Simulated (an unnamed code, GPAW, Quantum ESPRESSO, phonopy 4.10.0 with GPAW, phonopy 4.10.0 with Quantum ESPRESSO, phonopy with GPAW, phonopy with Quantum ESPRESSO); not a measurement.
## SbP (Pm-3m): bases and programs for finite displacements

Aim: the phonons of SbP (Pm-3m) from the forces of several programs and bases.

Program: Quantum ESPRESSO 7.5. Level of theory: DFT LDA, plane waves, GBRV ultrasoft pseudopotentials (first level). Results are calculated unless marked as measured.

This is a report of a sequence of runs, with most program output left out.

The structure was built from a prototype and need not be the compound's stable phase.

### Step 1. Starting point

It takes space group Pm-3m (No. 221, cubic). The conventional cell has a = 3.302 Å, b = 3.302 Å, c = 3.302 Å, α = 90.00°, β = 90.00°, γ = 90.00°. Nearest to Sb lie 8 P at 2.86 Å. Nearest to P lie 8 Sb at 2.86 Å. Farther neighbours are not listed.

### Step 2. A probe with smearing

A cheap run with smearing and empty bands tells whether the crystal has a gap, which sets the smearing width and the k meshes later on.

This step: DFT LDA, scalar-relativistic, plane waves, PAW; PAW set soft_1 (unnamed code).

Contents of input.yaml:

```yaml
crystal:
  lattice:
    - [3.30244, 0.0, 0.0]
    - [0.0, 3.30244, 0.0]
    - [0.0, 0.0, 3.30244]
  atoms:
    - { symbol: Sb, position: [0.0, 0.0, 0.0] }
    - { symbol: P, position: [0.5, 0.5, 0.5] }
kpoints:
  mp_grid: { grid: [6, 6, 6] }
hamiltonian:
  xc: lda
  pseudopotentials: { kind: paw, paw: { folder: soft_1 }, xc_functional: pbe }
scf:
  occupations: { method: gaussian, width: 0.1 }
output:
  forces: true
  stress: true
  eigenvalues: true
```

Command:

```
$ dft run input.yaml --threads 8 --pin off --max-ram 17408MiB --backend cpu --events-out ev --progress --plain --runs-dir out
```

Elapsed: 0.28 s, on 8 threads of Arm Neoverse V2, shared host; peak memory 0.34 GiB; 0.88 s of CPU time.

Numbers from this step:

```yaml
pressure: 9.001 GPa
volume_per_atom: 18.01 Å³
gap_on_the_k_mesh: 0 eV
```

No gap opens on this mesh, so smearing is kept; the start stands at 9.0 GPa.

### Step 3. The level's own cell, Quantum ESPRESSO LDA

A level has its own equilibrium cell, which is sought here; levels that aren't relaxed below take the first one's cell. Plane waves with GBRV ultrasoft potentials: the basis doesn't move with the atoms and converges with the cutoff.

This step: DFT LDA, plane waves, GBRV ultrasoft pseudopotentials (Quantum ESPRESSO 7.5).

Contents of relax.py:

```python
import os
import numpy as np
from ase.io import read, write
from ase.calculators.espresso import Espresso, EspressoProfile
from ase.constraints import FixSymmetry
from ase.optimize import BFGS
from ase.filters import FrechetCellFilter

def calculator(label):
    return Espresso(profile=EspressoProfile(command='mpirun -n 8 pw.x -nk 8', pseudo_dir=os.path.abspath('pseudo')), directory=label,
                    pseudopotentials={'Sb': 'Sb.upf', 'P': 'P.upf'}, kpts=(12, 12, 12),
                    input_data=dict(ecutwfc=54.0, ecutrho=324.0, occupations='smearing', smearing='fd', degauss=0.00735, conv_thr=1e-10,
                                    mixing_beta=0.7, electron_maxstep=200, tprnfor=True, tstress=True))

atoms = read('POSCAR')
atoms.set_constraint(FixSymmetry(atoms, symprec=1e-3))
atoms.calc = calculator('relax')
opt = BFGS(FrechetCellFilter(atoms), trajectory='relax.traj')
if not opt.run(fmax=0.002, steps=80):
    raise RuntimeError('relaxation not converged')
print('cell', atoms.cell.cellpar().round(4), 'volume per atom', round(atoms.get_volume() / len(atoms), 4))
```

Contents of POSCAR:

```
Sb P 
 1.0000000000000000
     3.3024399999999998    0.0000000000000000    0.0000000000000000
     0.0000000000000000    3.3024399999999998    0.0000000000000000
     0.0000000000000000    0.0000000000000000    3.3024399999999998
 Sb  P  
   1   1
Direct
  0.0000000000000000  0.0000000000000000  0.0000000000000000
  0.5000000000000000  0.5000000000000000  0.5000000000000000
```

Command:

```
$ python relax.py
```

Step by step:

| step | energy less that of the first step (eV) | volume (Å³) |
| --- | --- | --- |
| 1 | 0.0000 | 36.02 |
| 2 | -0.0368 | 36.79 |
| 3 | -0.0799 | 38.90 |
| 4 | -0.0802 | 39.10 |
| 5 | -0.0802 | 39.12 |

| conventional cell, symmetrised | before | after | change |
| --- | --- | --- | --- |
| a (Å) | 3.302 | 3.395 | +2.8 % |
| b (Å) | 3.302 | 3.395 | +2.8 % |
| c (Å) | 3.302 | 3.395 | +2.8 % |
| volume (Å³/atom) | 18.01 | 19.56 | +8.6 % |

Final coordinates:

```
CELL_PARAMETERS angstrom
3.39461 0.00000 0.00000
0.00000 3.39461 0.00000
0.00000 0.00000 3.39461
ATOMIC_POSITIONS crystal
Sb 0.00000 0.00000 0.00000
P 0.50000 0.50000 0.50000
```

Worked out from the results:

```
volume per atom : 19.56 Å³
```

The cutoff is raised for this step, since the stress converges more slowly than the forces and a low one would shrink the cell.

### Step 4. Forces on displaced supercells, Quantum ESPRESSO LDA (own cell)

Moving one atom of a 2×2×2 supercell by 0.02 Å and reading all forces gives a row of force constants; symmetry keeps the number of cells small.

Contents of forces.py:

```python
import os
import numpy as np
from ase.io import read, write
from ase.calculators.espresso import Espresso, EspressoProfile
from glob import glob

def calculator(label):
    return Espresso(profile=EspressoProfile(command='mpirun -n 8 pw.x -nk 8', pseudo_dir=os.path.abspath('pseudo')), directory=label,
                    pseudopotentials={'Sb': 'Sb.upf', 'P': 'P.upf'}, kpts=(5, 5, 5),
                    input_data=dict(ecutwfc=40.0, ecutrho=240.0, occupations='smearing', smearing='fd', degauss=0.00735, conv_thr=1e-10,
                                    mixing_beta=0.7, electron_maxstep=200, tprnfor=True, tstress=False))

forces = []
for name in sorted(glob('POSCAR-*')):
    atoms = read(name, format='vasp')
    atoms.calc = calculator(name.replace('POSCAR', 'disp'))
    forces.append(atoms.get_forces())
    print(name, 'energy', round(atoms.get_potential_energy(), 6), 'eV  largest force', round(float(abs(forces[-1]).max()), 5), 'eV/A', flush=True)
np.save('forces.npy', np.array(forces))
```

Contents of POSCAR:

```
Sb P 
 1.0000000000000000
     3.3946070999999995    0.0000000000000000    0.0000000000000000
     0.0000000000000000    3.3946070999999995    0.0000000000000000
     0.0000000000000000    0.0000000000000000    3.3946070999999995
 Sb  P  
   1   1
Direct
  0.0000000000000000  0.0000000000000000  0.0000000000000000
  0.5000000000000000  0.5000000000000000  0.5000000000000000
```

Contents of displace.py:

```python
import phonopy
from phonopy.interface.calculator import read_crystal_structure, write_supercells_with_displacements

cell, info = read_crystal_structure('POSCAR', interface_mode='vasp')
ph = phonopy.Phonopy(cell, supercell_matrix=[2, 2, 2], primitive_matrix='P')
ph.generate_displacements(distance=0.02)
write_supercells_with_displacements('vasp', ph.supercell, ph.supercells_with_displacements)
ph.save('phonopy_disp.yaml')
print(len(ph.supercells_with_displacements), 'displaced supercells of', len(ph.supercell), 'atoms')
```

Command:

```
$ python displace.py
$ python forces.py
```

The largest force components lie between 0.032 and 0.049 eV/Å. The forces are taken at 40 Ry, well under the cutoff of the relaxation, so they carry a larger basis error.

### Step 5. From forces to phonons, Quantum ESPRESSO LDA (own cell)

Forces over shifts give the constants, symmetry fills in the rest, and the drift of the forces is removed so that the acoustic modes vanish at Γ. Only wavevectors that fit the supercell are exact.

Contents of phonons.py:

```python
import numpy as np
import phonopy

ph = phonopy.load('phonopy_disp.yaml', produce_fc=False, is_nac=False)
f = np.load('forces.npy')
ph.forces = f - f.mean(axis=1, keepdims=True)
ph.produce_force_constants()
ph.symmetrize_force_constants()
ph.run_mesh([2, 2, 2], is_gamma_center=True)
for q, w, x in zip(ph.mesh.qpoints, ph.mesh.weights, ph.mesh.frequencies):
    print('q', np.round(q, 4), 'weight', w, 'THz', np.round(x, 3))
ph.run_mesh([15, 15, 15], is_gamma_center=True)
ph.run_thermal_properties(temperatures=[100, 300], cutoff_frequency=0.05)
for t, F, S, C in zip(*ph.thermal_properties.thermal_properties):
    print(f'T {t:.0f} K  F {F:.3f} kJ/mol  S {S:.3f} J/K/mol  Cv {C:.3f} J/K/mol')
```

Command:

```
$ python phonons.py
```

Worked out from the results:

* share of modes beyond 3i cm⁻¹ on the dense interpolated mesh: 0.3373
* lowest frequency on the path: -144.4 cm⁻¹
* highest optical zone-centre mode (no LO-TO term): -67.27 cm⁻¹
* lowest optical zone-centre mode: -67.27 cm⁻¹
* lowest mode on the q mesh (acoustic ones at the zone centre apart): -144.4 cm⁻¹

No LO-TO term; unit eigenvectors of the mass-weighted matrix. The modes at Γ (shares of kinetic energy by element, %) (negative means imaginary):

| mode | frequency (cm⁻¹) | symmetry | Sb % | P % |
| --- | --- | --- | --- | --- |
| 1 | -67.3 | T1u | 20 | 80 |
| 2 | -67.3 | T1u | 20 | 80 |
| 3 | -67.3 | T1u | 20 | 80 |
| 4 | 0.0 | T1u | 80 | 20 |
| 5 | 0.0 | T1u | 80 | 20 |
| 6 | 0.0 | T1u | 80 | 20 |

Displacements in mode 3 (-67.3 cm⁻¹), the largest set to 1:
```
Sb1  0.00  0.00 -0.25
P2   0.00  0.00  1.00
```

Frequencies (cm⁻¹) at each irreducible wavevector; negative means imaginary. Frequencies by wavevector:

| q (fractions) | star | mode 1 | mode 2 | mode 3 | mode 4 | mode 5 | mode 6 |
| --- | --- | --- | --- | --- | --- | --- | --- |
| 0 0 0 | 1 | -67.27 | -67.27 | -67.27 | 0 | 0 | 0 |
| -0.5 0 0 | 3 | -85.02 | -85.02 | -27.57 | -27.57 | 123.2 | 182.9 |
| -0.5 -0.5 0 | 3 | -144.4 | -76.37 | 40.54 | 40.54 | 84.84 | 84.84 |
| -0.5 -0.5 -0.5 | 1 | 101.3 | 101.3 | 101.3 | 185 | 185 | 185 |

Phonopy, no LO-TO term. The phonon branches at the labelled points (cm⁻¹):

| point | branch 1 | branch 2 | branch 3 | branch 4 | branch 5 | branch 6 |
| --- | --- | --- | --- | --- | --- | --- |
| Γ | -67 | -67 | -67 | 0 | 0 | 0 |
| halfway | -76 | -76 | -22 | -22 | 83 | 123 |
| X | -85 | -85 | -28 | -28 | 123 | 183 |
| halfway | -118 | -57 | -45 | 44 | 102 | 137 |
| M | -144 | -76 | 40 | 40 | 85 | 85 |
| halfway | -99 | -44 | 56 | 68 | 82 | 90 |
| Γ | -67 | -67 | -67 | 0 | 0 | 0 |
| halfway | 48 | 48 | 51 | 73 | 75 | 75 |
| R | 101 | 101 | 101 | 185 | 185 | 185 |
| halfway | 44 | 45 | 47 | 50 | 97 | 138 |
| X | -85 | -85 | -28 | -28 | 123 | 183 |
| jump to R | 101 | 101 | 101 | 185 | 185 | 185 |
| halfway | 47 | 82 | 86 | 86 | 139 | 139 |
| M | -144 | -76 | 40 | 40 | 85 | 85 |

The phonon density of states has structure finer than the step of the table below, so its rows give means over 10 cm⁻¹, whole bins alone (the curve runs from -154 to 198 cm⁻¹). Peaks (cm⁻¹: height): P -71.8: 0.0226, -27.6: 0.0064, 49.7: 0.0130, 76.3: 0.00969, 94.0: 0.0179, 122.7: 0.0188, 136.0: 0.0192; Sb -27.6: 0.0204, 40.9: 0.0254, 63.0: 0.0355, 91.7: 0.0379.

Phonopy on the run's constants, 17x17x17 mesh, Gaussian sigma 2.5 cm-1. The phonon density of states by wavenumber; means over each step; values in 1/cm⁻¹/cell:

| wavenumber (cm⁻¹) | P | Sb |
| --- | --- | --- |
| -140 | 0.00187 | 0 |
| -130 | 0.00403 | 0 |
| -120 | 0.00530 | 4.4e-6 |
| -110 | 0.00854 | 1.7e-5 |
| -100 | 0.0103 | 4.8e-5 |
| -90 | 0.0137 | 1.4e-4 |
| -80 | 0.0184 | 9.2e-4 |
| -70 | 0.0219 | 0.00542 |
| -60 | 0.0127 | 0.00926 |
| -50 | 0.00713 | 0.0113 |
| -40 | 0.00562 | 0.0139 |
| -30 | 0.00488 | 0.0190 |
| -20 | 0.00279 | 0.0144 |
| -10 | 0.00203 | 0.00777 |
| 0 | 1.4e-4 | 0.00164 |
| 10 | 9.0e-4 | 0.00476 |
| 20 | 0.00458 | 0.00970 |
| 30 | 0.00589 | 0.0117 |
| 40 | 0.00851 | 0.0213 |
| 50 | 0.0122 | 0.0215 |
| 60 | 0.0112 | 0.0285 |
| 70 | 0.00735 | 0.0224 |
| 80 | 0.00746 | 0.0235 |
| 90 | 0.0145 | 0.0348 |
| 100 | 0.0159 | 0.0232 |
| 110 | 0.0170 | 0.0100 |
| 120 | 0.0172 | 0.00396 |
| 130 | 0.0159 | 4.4e-4 |
| 140 | 0.0156 | 2.0e-4 |
| 150 | 0.0108 | 7.6e-5 |
| 160 | 0.00752 | 3.1e-5 |
| 170 | 0.00569 | 1.2e-5 |
| 180 | 0.00243 | 3.5e-7 |
| 190 | 1.1e-4 | 0 |

The thermal lines of the log leave the imaginary modes out and are not taken as results.

The lowest mode on the 2×2×2 mesh, acoustic ones at Γ apart, is imaginary, 144i cm⁻¹.

### Step 6. Displaced cells, GPAW LDA sz(dzp)

Atomic orbitals (sz(dzp)) on a grid make a smaller and less complete basis than plane waves.

This step: DFT LDA, scalar-relativistic, numerical atomic orbitals (sz(dzp)), GPAW PAW setups (GPAW 26.7.0).

Contents of forces.py:

```python
import os
import numpy as np
from ase.io import read, write
from gpaw import GPAW, FermiDirac
from glob import glob
from ase.parallel import parprint, world

def calculator(label):
    return GPAW(mode='lcao', basis='sz(dzp)', h=0.14, xc='LDA', kpts={'size': (5, 5, 5), 'gamma': True},
                occupations=FermiDirac(0.1), convergence={'density': 1e-7}, maxiter=200, txt=label + '.txt')

forces = []
for name in sorted(glob('POSCAR-*')):
    atoms = read(name, format='vasp')
    atoms.calc = calculator(name.replace('POSCAR', 'disp'))
    forces.append(atoms.get_forces())
    parprint(name, 'energy', round(atoms.get_potential_energy(), 6), 'eV  largest force', round(float(abs(forces[-1]).max()), 5), 'eV/A', flush=True)
if world.rank == 0:
    np.save('forces.npy', np.array(forces))
```

POSCAR is that of step 4.

displace.py is that of step 4.

Command:

```
$ python displace.py
$ mpirun -n 8 gpaw python forces.py
```

Numbers from this step:

| Quantity | Value |
| --- | --- |
| net force left over, by displaced cell | 0.01269, 0.01337 eV/Å |

The largest force components lie between 0.065 and 0.10 eV/Å. The forces don't sum to zero: up to 0.013 eV/Å is left over, a ripple of the grid that the frequencies inherit.

### Step 7. From forces to phonons, GPAW LDA sz(dzp)

phonons.py is that of step 5.

Command:

```
$ python phonons.py
```

Worked out from the results:

```yaml
share_of_modes_beyond_3i_cm_minus1_on_the_dense_interpolated_mesh: 0.1046
lowest_frequency_on_the_path: -92.47 cm⁻¹
highest_optical_zone_centre_mode_no_lo_to_term: 102.3 cm⁻¹
lowest_optical_zone_centre_mode: 102.3 cm⁻¹
lowest_mode_on_the_q_mesh_acoustic_ones_at_the_zone_centre_apart: -92.47 cm⁻¹
```

No LO-TO term; unit eigenvectors of the mass-weighted matrix. Modes at Γ, with each element's share of the kinetic energy:

| mode | frequency (cm⁻¹) | symmetry | Sb % | P % |
| --- | --- | --- | --- | --- |
| 1 | 0.0 | T1u | 80 | 20 |
| 2 | 0.0 | T1u | 80 | 20 |
| 3 | 0.0 | T1u | 80 | 20 |
| 4 | 102.3 | T1u | 20 | 80 |
| 5 | 102.3 | T1u | 20 | 80 |
| 6 | 102.3 | T1u | 20 | 80 |

Displacements in mode 6 (102.3 cm⁻¹), the largest set to 1:
```
Sb1  0.00  0.00 -0.25
P2   0.00  0.00  1.00
```

Frequencies (cm⁻¹) at each irreducible wavevector; negative means imaginary. Frequencies by wavevector:

| q (fractions) | star | mode 1 | mode 2 | mode 3 | mode 4 | mode 5 | mode 6 |
| --- | --- | --- | --- | --- | --- | --- | --- |
| 0 0 0 | 1 | 0 | 0 | 0 | 102.3 | 102.3 | 102.3 |
| -0.5 0 0 | 3 | 14.61 | 14.61 | 71.67 | 71.67 | 163.3 | 259.6 |
| -0.5 -0.5 0 | 3 | -92.47 | -84.02 | 94.64 | 94.64 | 223.8 | 223.8 |
| -0.5 -0.5 -0.5 | 1 | 142 | 142 | 142 | 266 | 266 | 266 |

Phonopy, no LO-TO term. The phonon branches at the labelled points (cm⁻¹):

| point | branch 1 | branch 2 | branch 3 | branch 4 | branch 5 | branch 6 |
| --- | --- | --- | --- | --- | --- | --- |
| Γ | 0 | 0 | 0 | 102 | 102 | 102 |
| halfway | -11 | -11 | 90 | 90 | 118 | 196 |
| X | 15 | 15 | 72 | 72 | 163 | 260 |
| halfway | -65 | -31 | 79 | 102 | 187 | 239 |
| M | -92 | -84 | 95 | 95 | 224 | 224 |
| halfway | -48 | 61 | 83 | 99 | 180 | 188 |
| Γ | 0 | 0 | 0 | 102 | 102 | 102 |
| halfway | 70 | 84 | 84 | 178 | 178 | 184 |
| R | 142 | 142 | 142 | 266 | 266 | 266 |
| halfway | 68 | 87 | 107 | 165 | 192 | 240 |
| X | 15 | 15 | 72 | 72 | 163 | 260 |
| jump to R | 142 | 142 | 142 | 266 | 266 | 266 |
| halfway | 76 | 125 | 125 | 178 | 244 | 244 |
| M | -92 | -84 | 95 | 95 | 224 | 224 |

The phonon density of states has structure finer than the step of the table below, so its rows give means over 10 cm⁻¹, whole bins alone (the curve runs from -102 to 282 cm⁻¹). Peaks (cm⁻¹: height): P 103.5: 0.0216, 156.6: 0.0100, 180.8: 0.0149, 200.1: 0.0236, 231.5: 0.0299; Sb -19.6: 0.00778, 23.9: 0.0117, 43.2: 0.0154, 67.3: 0.0243, 103.5: 0.0331, 163.9: 0.00838, 197.7: 0.00578.

Phonopy on the run's constants, 17x17x17 mesh, Gaussian sigma 2.7 cm-1. The phonon density of states by wavenumber; means over each step; values in 1/cm⁻¹/cell:

| wavenumber (cm⁻¹) | P | Sb |
| --- | --- | --- |
| -90 | 6.5e-5 | 0.00148 |
| -80 | 6.8e-4 | 0.00368 |
| -70 | 0.00113 | 0.00506 |
| -60 | 0.00206 | 0.00650 |
| -50 | 0.00230 | 0.00657 |
| -40 | 0.00177 | 0.00664 |
| -30 | 0.00135 | 0.00632 |
| -20 | 0.00204 | 0.00721 |
| -10 | 0.00156 | 0.00554 |
| 0 | 2.3e-4 | 0.00143 |
| 10 | 3.3e-4 | 0.00413 |
| 20 | 0.00139 | 0.00994 |
| 30 | 0.00226 | 0.00823 |
| 40 | 0.00306 | 0.0126 |
| 50 | 0.00420 | 0.00927 |
| 60 | 0.00967 | 0.0156 |
| 70 | 0.0140 | 0.0191 |
| 80 | 0.0145 | 0.0201 |
| 90 | 0.0137 | 0.0247 |
| 100 | 0.0184 | 0.0318 |
| 110 | 0.0129 | 0.0223 |
| 120 | 0.00869 | 0.0152 |
| 130 | 0.00901 | 0.0110 |
| 140 | 0.00666 | 0.00635 |
| 150 | 0.00613 | 0.00373 |
| 160 | 0.00819 | 0.00683 |
| 170 | 0.0114 | 0.00680 |
| 180 | 0.0132 | 0.00564 |
| 190 | 0.00712 | 0.00199 |
| 200 | 0.0198 | 0.00401 |
| 210 | 0.0139 | 0.00234 |
| 220 | 0.0223 | 0.00325 |
| 230 | 0.0278 | 0.00286 |
| 240 | 0.0221 | 0.00137 |
| 250 | 0.0120 | 3.6e-4 |
| 260 | 0.00393 | 5.5e-5 |
| 270 | 2.9e-4 | 1.5e-6 |

The thermal lines of the log leave the imaginary modes out and are not taken as results.

The highest mode goes from 185 cm⁻¹ in the first level to 266 cm⁻¹ in the same cell.

### Step 8. The two compared: Quantum ESPRESSO LDA GBRV ultrasoft 40 (own cell) and GPAW LDA sz(dzp)

Modes are matched by rank at each shared wavevector, so modes of unlike symmetry can be paired where their order differs.

Worked out from the results:

```
root-mean-square difference             : 98.85 cm⁻¹
largest difference                      : 169.5 cm⁻¹
root-mean-square difference on the path : 82 cm⁻¹
largest difference on the path          : 153.9 cm⁻¹
```

The 12 of 21 modes that differ most. Frequencies side by side:

| q (reciprocal lattice) | mode | Quantum ESPRESSO LDA GBRV ultrasoft 40 (own cell) (cm⁻¹) | GPAW LDA sz(dzp) (cm⁻¹) |
| --- | --- | --- | --- |
| 0 0 0 | 1 | -67.27 | 102.3 |
| 0 0 0 | 2 | -67.27 | 102.3 |
| 0 0 0 | 3 | -67.27 | 102.3 |
| -0.5 0 0 | 1 | -85.02 | 14.61 |
| -0.5 0 0 | 2 | -85.02 | 14.61 |
| -0.5 0 0 | 3 | -27.57 | 71.67 |
| -0.5 0 0 | 4 | -27.57 | 71.67 |
| -0.5 -0.5 0 | 5 | 84.84 | 223.8 |
| -0.5 -0.5 0 | 6 | 84.84 | 223.8 |
| -0.5 -0.5 -0.5 | 4 | 185 | 266 |
| -0.5 -0.5 -0.5 | 5 | 185 | 266 |
| -0.5 -0.5 -0.5 | 6 | 185 | 266 |

Lines: Quantum ESPRESSO LDA GBRV ultrasoft 40 (own cell). The phonon branches at the labelled points (cm⁻¹):

(Unchanged from step 5.)

The same for GPAW LDA sz(dzp):

| point | branch 1 | branch 2 | branch 3 | branch 4 | branch 5 | branch 6 |
| --- | --- | --- | --- | --- | --- | --- |
| Γ | 0 | 0 | 0 | 102 | 102 | 102 |
| X | 15 | 15 | 72 | 72 | 163 | 260 |
| M | -92 | -84 | 95 | 95 | 224 | 224 |
| Γ | 0 | 0 | 0 | 102 | 102 | 102 |
| R | 142 | 142 | 142 | 266 | 266 | 266 |
| X | 15 | 15 | 72 | 72 | 163 | 260 |
| R | 142 | 142 | 142 | 266 | 266 | 266 |
| M | -92 | -84 | 95 | 95 | 224 | 224 |

Differences on the mesh leave out the acoustic modes at Γ and count each listed wavevector once.

The largest difference on the solved modes is 169.5 cm⁻¹, 92 % of the first level's highest frequency, between 67i and 102 cm⁻¹ as paired by rank.

### Step 9. All levels side by side

Results are set side by side.

No LO-TO term in any row. Ladder, by row:

| level | volume (Å³/atom) | highest (cm⁻¹) | mean of the real modes (cm⁻¹) | deepest imaginary point, path included (cm⁻¹; 0: none) | zero-point energy (eV/cell) | supercell |
| --- | --- | --- | --- | --- | --- | --- |
| Quantum ESPRESSO LDA GBRV ultrasoft 40 (own cell) | 19.56 | 185 | 83.5 | -144.4 | – | 2x2x2 |
| GPAW LDA sz(dzp) | 19.56 | 266 | 131.9 | -92.5 | – | 2x2x2 |

The highest mode spans 185.0 to 266.0 cm⁻¹ over the rows.

### Step 10. What came out

```
space group after relaxation                                                     : Pm-3m
highest optical zone-centre mode (no LO-TO term) (first level)                   : -67.3 cm⁻¹
lowest mode on the q mesh (acoustic ones at the zone centre apart) (first level) : -144.4 cm⁻¹
highest frequency, Quantum ESPRESSO LDA GBRV ultrasoft 40 (own cell)             : 185 cm⁻¹
highest frequency, GPAW LDA sz(dzp)                                              : 266 cm⁻¹
```

In words: In the first level's cell, GPAW LDA sz(dzp) misses Quantum ESPRESSO LDA GBRV ultrasoft 40 by 53 % of its highest frequency (root mean square). With Quantum ESPRESSO LDA, SbP is unstable, with a mode at 144i cm⁻¹, and its spectrum reaches 185 cm⁻¹. Imaginary modes count as negative numbers here; near zero a small change of the force constants moves a frequency far, so these shares overstate differences in soft modes and another measure could rank the levels otherwise. The forces of GPAW LDA sz(dzp) don't sum to zero, a ripple of the grid, which takes part in the differences above. Where modes are paired by rank, a crossing of modes can hide larger changes than these shares show. These are harmonic frequencies at zero temperature: anharmonic shifts and linewidths and thermal expansion are left out. Spin-orbit coupling is left out, which can matter for the heavy elements here. The functional closes or nearly closes the gap here, so the crystal was run with smearing as for a metal, whatever it is in nature. The unnamed code's run uses PAW files made for PBE under another functional. The q mesh stands for a supercell only 6.8 Å across, so branches between the solved wavevectors are rough. The structure is a hypothetical one, built on a prototype. The electrons are smeared by 0.1 eV in the forces, which acts like an electron temperature; in a metal or semimetal, modes can move by several per cent with it and with the k mesh.

[Host names and launcher messages were left out of these logs when they were recorded.]

[Logs are printed without paths, hosts, clocks, repeated set-up lines and the standing remarks that a program may print on its own settings, such as how far it seeks lower states.]

[Hosts, paths, dates, database ids (printed as entryN), source tags and the programs' standing remarks are cut or masked in the printed files.]
